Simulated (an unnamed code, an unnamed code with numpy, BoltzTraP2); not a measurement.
# Carriers in LuGaP2 (invented, CuAu-ordered zincblende type), part 3 of 3

Wanted: the gap, valleys, effective masses and constant-relaxation-time transport of LuGaP2 (invented, CuAu-ordered zincblende type).

unnamed code; DFT PBEsol, scalar-relativistic, plane waves, PAW.

So far, gap on the ground-state mesh (eV): step 2 (a first look on a coarse mesh) 0.379; step 3 (relaxing cell and atoms, k-mesh 6×6×4) 0.281; step 4 (relaxing cell and atoms, k-mesh 10×10×6, smearing width 0.01 eV) 0.227; step 7 (k-mesh 10×10×6, smearing width 0.01 eV, other band count) 0.227. Also hole density-of-states mass at 300 K (m_e): step 8 (transport from the interpolated bands) 1.79.

## Step 9: The same bands in BoltzTraP2

A public code on the same bands checks the own sums.

This step: DFT PBEsol, scalar-relativistic, plane waves, PAW; rigid bands, constant relaxation time (BoltzTraP2 26.3.1).

The run is started by

```sh
> btp2 -vv -n 2 interpolate -m 5 -e -0.1 -E 0.1 boltztrap.boltztrap
> btp2 -vv -n 2 integrate interpolation.bt2 200:900:200
```

Run time: 2.9 s. Hardware: 2 threads of AMD EPYC 9R45, shared host; peak memory 0.72 GiB.

Resolved: 1.6 or more steps of the interpolation mesh to the thermal or Fermi wavevector, and some 400 points in the thermal shell; interpolated between the rows of .condtens and .halltens to the stated doping; y agrees with x. Transport, by row, the first 40 of 48 rows:

```
T (K)  doping (cm^-3, + holes)  mu - E_VBM (eV)  S x (uV/K)  S z (uV/K)  sigma/tau x (1/(Ω m s))  sigma/tau z (1/(Ω m s))  kappa_e/tau x (W/(m K s))  kappa_e/tau z (W/(m K s))  R_H xyz, B along z (cm³/C)  resolved by the mesh
  200                 -1.00e21           0.8694       -21.2       -37.3                  4.67e19                  4.62e19                    2.48e14                    3.43e14                    -0.00696                    no
  200                 -3.00e20           0.5666       -41.7         7.4                  1.42e19                  3.37e19                    6.56e13                    1.41e14                     -0.0253                    no
  200                 -1.00e20           0.3995       -39.8       -14.2                  4.20e18                  1.39e19                    2.14e13                    5.12e13                     -0.0642                    no
  200                 -3.00e19           0.3035         -89       -74.4                  1.28e18                  3.34e18                    5.66e12                    2.09e13                      -0.211                    no
  200                 -1.00e19           0.2582        -156        -138                  4.20e17                  1.55e18                    1.80e12                    4.22e12                       -0.64                    no
  200                 -1.00e18            0.205      -322.7      -377.6                  4.50e16                  1.22e17                    1.86e11                    2.41e11                       -6.02                    no
  200                  1.00e18           0.0595       524.5         511                  2.00e16                  3.75e16                    7.88e10                    1.60e11                        12.4                   yes
  200                  1.00e19           0.0179       327.1       316.6                  2.04e17                  3.76e17                    7.55e11                    1.46e12                        1.23                   yes
  200                  3.00e19          -0.0051       233.6       227.3                  6.30e17                  1.14e18                    2.40e12                    4.48e12                         0.4                   yes
  200                  1.00e20          -0.0388       141.7       139.8                  2.16e18                  3.82e18                    8.84e12                    1.55e13                       0.113                    no
  200                  3.00e20          -0.0883        71.8        76.8                  6.43e18                  1.10e19                    2.72e13                    4.91e13                       0.037                    no
  200                  1.00e21          -0.1918        34.3        32.7                  1.94e19                  3.39e19                    9.09e13                    1.57e14                      0.0104                    no
  400                 -1.00e21           0.8646       -31.6       -47.9                  4.82e19                  6.19e19                    4.71e14                    7.90e14                    -0.00624                   yes
  400                 -3.00e20           0.5627       -58.3         -25                  1.41e19                  3.07e19                    1.35e14                    2.68e14                     -0.0257                    no
  400                 -1.00e20           0.3946       -87.9       -64.6                  4.36e18                  1.21e19                    4.10e13                    1.03e14                      -0.064                    no
  400                 -3.00e19           0.2916      -154.7      -148.8                  1.30e18                  3.78e18                    1.12e13                    3.14e13                       -0.21                    no
  400                 -1.00e19            0.234      -230.3        -222                  4.36e17                  1.34e18                    4.47e12                    1.17e13                      -0.615                    no
  400                 -1.00e18            0.165        -204      -265.9                  9.19e16                  2.61e17                    6.06e12                    1.19e13                       -1.99                    no
  400                  1.00e18           0.1351        86.3       -45.9                  7.10e16                  1.68e17                    7.60e12                    1.71e13                    -2.22e-4                    no
  400                  1.00e19           0.0744       381.4       359.8                  2.18e17                  3.93e17                    3.91e12                    9.67e12                        1.03                   yes
  400                  3.00e19           0.0344       313.6       308.9                  6.30e17                  1.12e18                    5.42e12                    1.05e13                       0.374                   yes
  400                  1.00e20          -0.0158       217.5       215.8                  2.09e18                  3.67e18                    1.62e13                    2.84e13                       0.112                   yes
  400                  3.00e20          -0.0767       137.2       136.6                  6.12e18                  1.07e19                    5.08e13                    8.64e13                      0.0368                   yes
  400                  1.00e21          -0.1864        75.6        70.2                  1.91e19                  3.29e19                    1.77e14                    2.87e14                      0.0101                   yes
  600                 -1.00e21           0.8581       -44.1       -41.1                  4.80e19                  6.84e19                    6.94e14                    1.08e15                     -0.0061                   yes
  600                 -3.00e20           0.5558       -81.9       -55.2                  1.42e19                  2.93e19                    2.02e14                    4.04e14                     -0.0255                    no
  600                 -1.00e20           0.3842      -126.6      -104.5                  4.43e18                  1.15e19                    6.34e13                    1.46e14                     -0.0665                    no
  600                 -3.00e19           0.2724      -191.5      -180.6                  1.36e18                  3.85e18                    2.61e13                    5.67e13                        -0.2                   yes
  600                 -1.00e19           0.2125      -191.5      -207.5                  6.17e17                  1.72e18                    3.01e13                    5.74e13                      -0.373                    no
  600                 -1.00e18            0.176       -89.1      -153.7                  4.20e17                  1.09e18                    4.01e13                    7.74e13                      -0.325                    no
  600                  1.00e18           0.1663       -40.5      -119.9                  3.96e17                  9.92e17                    4.23e13                    8.36e13                       -0.25                    no
  600                  1.00e19            0.132       159.4        61.7                  4.07e17                  8.73e17                    4.21e13                    9.44e13                       0.125                   yes
  600                  3.00e19           0.0856       297.6       254.9                  6.94e17                  1.28e18                    2.98e13                    7.16e13                       0.261                   yes
  600                  1.00e20           0.0187       263.3       254.8                  2.04e18                  3.57e18                    3.06e13                    5.78e13                       0.106                   yes
  600                  3.00e20          -0.0563       184.6       179.2                  5.94e18                  1.03e19                    7.43e13                    1.21e14                      0.0356                   yes
  600                  1.00e21          -0.1745       110.6       100.9                  1.87e19                  3.15e19                    2.47e14                    3.83e14                     0.00986                   yes
  800                 -1.00e21           0.8498       -58.8       -45.3                  4.76e19                  6.96e19                    9.24e14                    1.35e15                      -0.006                   yes
  800                 -3.00e20           0.5456      -104.4       -77.7                  1.42e19                  2.86e19                    2.68e14                    5.11e14                     -0.0249                   yes
  800                 -1.00e20           0.3699      -156.1      -131.2                  4.58e18                  1.13e19                    9.99e13                    2.03e14                      -0.067                    no
  800                 -3.00e19            0.259      -174.8      -172.1                  1.74e18                  4.52e18                    8.76e13                    1.58e14                      -0.148                   yes
```

Where its mesh resolves the carriers it lies within 4 µV/K of the own sums, in the mean over directions.

## Step 10: Transport again, with the gap or the interpolation changed

Another number of star functions tests whether the interpolation has settled.

This step: DFT PBEsol, scalar-relativistic, plane waves, PAW (unnamed code with numpy post-processing).

Mean of the diagonal. The Seebeck coefficient by n-type doping:

```
n-type doping (cm^-3)  300 K (μV/K)  600 K (μV/K)  900 K (μV/K)
               1.0e17          -228         -90.7         -78.7
               1.0e18          -356          -108         -82.4
               3.0e18          -291          -140         -90.3
               1.0e19          -198          -197          -115
               3.0e19          -122          -187          -157
               1.0e20         -62.2          -120          -157
               3.0e20         -39.4         -74.4          -106
               1.0e21         -19.2         -39.2         -60.3
```

Mean of the diagonal. The Seebeck coefficient by p-type doping:

```
p-type doping (cm^-3)  300 K (μV/K)  600 K (μV/K)  900 K (μV/K)
               1.0e17         -73.2         -86.8         -77.9
               1.0e18           410         -68.4         -74.2
               3.0e18           450         -24.5         -65.6
               1.0e19           367           125         -33.7
               3.0e19           277           283          60.9
               1.0e20           182           260           223
               3.0e20           109           183           223
               1.0e21          56.7           108           149
```

The hot, lightly doped rows show conduction by both carriers. Its onset is set by the gap, which a semilocal level does not get right.

Settings: bands on 14×14×10 points, 3169 star functions (12 a point), sums on 112×112×72; no shift of the gap.

For p-type 1e18 cm⁻³ at 900 K the Seebeck coefficient goes from -74 to -74 µV/K.

## Step 11: Results

| Item | Value |
| --- | --- |
| gap | 0.227 eV, indirect |
| valence-band maximum | Z |
| conduction-band minimum | M |
| electron masses (mₑ) | 0.197, 0.651, 0.651 |
| hole masses along [100], from the top branch down (mₑ) | 2.93, 0.347 |
| hole masses along [001], from the top branch down (mₑ) | 0.721, 0.721 |
| Seebeck coefficient at 300 K, n-type 1e19 cm⁻³ (x, y, z) | -200, -200, -194 µV/K |
| Seebeck coefficient at 300 K, p-type 1e19 cm⁻³ (x, y, z) | 368, 368, 366 µV/K |

In words: LuGaP2 (invented, CuAu-ordered zincblende type) has an indirect gap of 0.23 eV at this level, from Z to M. The conduction valley is strongly anisotropic: its heaviest mass is 3.3 times its lightest. The valence top is 2-fold degenerate, so holes have several branches whose masses depend on direction. At 1e20 cm⁻³ and 300 K the power factor over τ is larger for holes, by a factor of 3.5; equal relaxation times are assumed, which favours heavy bands. At low doping and high temperature, carriers excited across this gap cut the Seebeck coefficient and raise the Lorenz number. BoltzTraP2 and the finer own interpolation differ by 1 µV/K in the median over 7 shared points, 4 at most. Semilocal functionals usually give gaps that are too small, and light masses that are too light along with them. Spin–orbit coupling is left out, which can shift and split bands of the heavier elements. The structure was built on a prototype and is not known to exist; its stability against other structures was not tested.

[Launcher and loader lines and one remark on files are left out of these logs.]

[Logs are printed without paths, hosts, clocks, repeated set-up lines and the standing remarks that a program may print on its own settings, such as how far it seeks lower states.]

[Hosts, paths, dates, database ids (printed as entryN), source tags and the programs' standing remarks are cut or masked in the printed files.]
